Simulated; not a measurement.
Below: the electronic bands of armchair GaN nanoribbon (N = 9, H edges).

Method: DFT PBE, plane waves, PAW; relaxation at a fixed period. Settings: stretch 1.06, cutoff 420 eV, 1×1×11 k-mesh, Fermi-Dirac occupations, smearing width 0.05 eV, PAW set soft 2. Values taken over the cell's volume include its vacuum. The program's warnings: stress SCF threshold loose.

Electronic bands along the path, in eV, zero at the Fermi level; v1 is the highest filled band, c1 the lowest empty one:

| point | v4 | v3 | v2 | v1 | c1 | c2 | c3 | c4 |
| --- | --- | --- | --- | --- | --- | --- | --- | --- |
| Γ | -1.35 | -1.26 | -1.09 | -1.07 | 1.00 | 1.85 | 2.77 | 3.26 |
| halfway | -1.61 | -1.38 | -1.30 | -1.19 | 1.72 | 2.23 | 2.80 | 3.39 |
| Z | -1.86 | -1.53 | -1.46 | -1.30 | 2.86 | 2.92 | 3.10 | 3.28 |

Q: Read off the main features.

On this path the gap is direct, 2.07 eV, with the valence top at Γ and the conduction bottom at Γ. The 166 valence electrons fill 83 bands exactly, which allows a gap.

Cost of the run (relaxation of atoms and bands, PBE, Ga9H4N9, 22 atoms, k-mesh 1×1×11, cutoff 420 eV): 4.2 min of wall time on 4 threads of Arm Neoverse V2, shared host.

[Hosts, paths, dates, database ids (printed as entryN), source tags and the programs' standing remarks are cut or masked in the printed files.]
